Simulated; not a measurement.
Computed results, one entry a study.

```cif
data_cu
_symmetry_space_group_name_H-M 'P 1'
_symmetry_Int_Tables_number 1
_cell_length_a 3.6100
_cell_length_b 4.4213
_cell_length_c 25.8794
_cell_angle_alpha 90.000
_cell_angle_beta 90.000
_cell_angle_gamma 114.095
_cell_volume 377.07
loop_
_atom_site_label
_atom_site_type_symbol
_atom_site_fract_x
_atom_site_fract_y
_atom_site_fract_z
_atom_site_occupancy
Cu1 Cu 0.10000 0.20000 0.32845 1
Cu2 Cu 0.80000 0.60000 0.35964 1
Cu3 Cu 0.50000 0.00000 0.39083 1
Cu4 Cu 0.20000 0.40000 0.42202 1
Cu5 Cu 0.90247 0.80532 0.44955 1
Cu6 Cu 0.60623 0.21261 0.47978 1
Cu7 Cu 0.31185 0.62392 0.50907 1
Cu8 Cu 0.01400 0.02798 0.53830 1
Cu9 Cu 0.71682 0.43432 0.56676 1
Cu10 Cu 0.42843 0.85700 0.59877 1
Cu11 Cu 0.12926 0.25873 0.62610 1
Cu12 Cu 0.82828 0.65703 0.64986 1
_calc_subject 'Simulated STM of Cu(210)'
_calc_method 'plane-wave DFT, LDA, built-in PAW; Tersoff-Hamann images (and 1 further level or step)'
_calc_program 'unnamed code'
_calc_settings_of_one_run 'cutoff 420 eV, 18×16×1 k-mesh, Fermi-Dirac occupations, smearing width 0.05 eV, surface Cu(210), biases (-0.05, -0.4, -1.2, 0.05, 0.4, 1.2) V, heights (3, 5) Å, PAW set soft 2'
_calc_cost '4 runs, 14 min in all on 4 threads of Arm Neoverse V2, shared host (the runs of this entry)'
_calc_notes 'The program’s warnings: xc potential rough in thin density. Windows of 0.1 eV or less hold few states of the mesh, so their images are sensitive to sampling. The in-plane cell was held at the value typed in, not relaxed.'
_calc_work_function '4.66 eV'
_calc_filled_states_sample_bias_minus_0p05_v_setpoint_the_mean_density_at_3_a 'corrugation 0.20 Å, highest over Cu'
_calc_filled_states_sample_bias_minus_0p05_v_setpoint_the_mean_density_at_5_a 'corrugation 0.036 Å, highest over Cu'
_calc_filled_states_sample_bias_minus_0p4_v_setpoint_the_mean_density_at_3_a 'corrugation 0.22 Å, highest over Cu'
_calc_filled_states_sample_bias_minus_0p4_v_setpoint_the_mean_density_at_5_a 'corrugation 0.049 Å, highest over Cu'
_calc_filled_states_sample_bias_minus_1p2_v_setpoint_the_mean_density_at_3_a 'corrugation 0.27 Å, highest over Cu'
_calc_filled_states_sample_bias_minus_1p2_v_setpoint_the_mean_density_at_5_a 'corrugation 0.073 Å, highest over Cu'
_calc_empty_states_sample_bias_plus_0p05_v_setpoint_the_mean_density_at_3_a 'corrugation 0.27 Å, highest over Cu'
_calc_empty_states_sample_bias_plus_0p05_v_setpoint_the_mean_density_at_5_a 'corrugation 0.068 Å, highest over Cu'
_calc_empty_states_sample_bias_plus_0p4_v_setpoint_the_mean_density_at_3_a 'corrugation 0.24 Å, highest over Cu'
_calc_empty_states_sample_bias_plus_0p4_v_setpoint_the_mean_density_at_5_a 'corrugation 0.057 Å, highest over Cu'
_calc_empty_states_sample_bias_plus_1p2_v_setpoint_the_mean_density_at_3_a 'corrugation 0.28 Å, highest over Cu'
_calc_empty_states_sample_bias_plus_1p2_v_setpoint_the_mean_density_at_5_a 'corrugation 0.095 Å, highest over Cu'
```

[Logs are printed without paths, hosts, clocks, repeated set-up lines and the standing remarks that a program may print on its own settings, such as how far it seeks lower states.]

[Hosts, paths, dates, database ids (printed as entryN), source tags and the programs' standing remarks are cut or masked in the printed files.]
